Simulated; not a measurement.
The stack of honeycomb InSb under stanene, shifted by a third of the diagonal under a gate. The cell holds 4 atoms: 1 Sb, 1 In and 2 Sn. Its edges and angles: a = 4.536 Å, b = 4.536 Å, c = 39.234 Å, α = 90.0°, β = 90.0°, γ = 120.0°. Regions: layer 1: honeycomb InSb, 2 atoms (1 Sb and 1 In); layer 2: stanene, 2 atoms (2 Sn). Vacuum lies along c. The calculation used plane-wave DFT, PBEsol-D3(BJ), built-in PAW (and 1 further level or step), with cutoff 420 eV, 48×48×1 k-mesh, Fermi-Dirac occupations, smearing width 0.05 eV, 2 layers, gates one, above, added electrons 0, PAW set soft 2, distance from the layer to a gate 4.5 Å in one of its runs. The gap with uncharged gates is 0.0403 eV and the gate voltage at 6×10¹³ holes per cm² is -3.57 V. The gate voltage at 6×10¹³ electrons per cm² is +3.40 V. The total capacitance near 4×10¹³ holes per cm² are 2.68 µF/cm². It took 13 runs, 42 min in all on 4 threads of Intel Xeon Platinum 8259CL at 2.50GHz (Skylake/Cascade Lake), shared host (the runs of this entry). Putting 6×10¹³ holes per cm² on the layer takes -3.57 V on the gate; how far the Fermi level moves against the bands is taken for single layers without spin and with an even electron count alone. Plates 4.5 Å apart would give 1.97 µF/cm² in vacuum; the computed total runs from 2.7 to 2.86 µF/cm². A value over that of the plates means that the screening charge has its centre outside the outer atoms; a low density of states works the other way. Spin-orbit coupling is left out, which matters for the bands of elements this heavy.

```
Sb In Sn
1.0
     4.53605    0.00000    0.00000
    -2.26802    3.92833    0.00000
     0.00000    0.00000   39.23438
Sb In Sn
1 1 2
Cartesian
  2.2680 1.3094 17.3000
  0.0000 2.6189 18.1883
  0.0000 0.0000 20.9769
  2.2680 1.3094 21.9344
```

[Logs are printed without paths, hosts, clocks, repeated set-up lines and the standing remarks that a program may print on its own settings, such as how far it seeks lower states.]

[Hosts, paths, dates, database ids (printed as entryN), source tags and the programs' standing remarks are cut or masked in the printed files.]

[Maps of the electrostatic potential energy from the program leave out the sawtooth potential of an applied field or a dipole correction, so their vacuum need not be flat; planar profiles and work functions include it.]
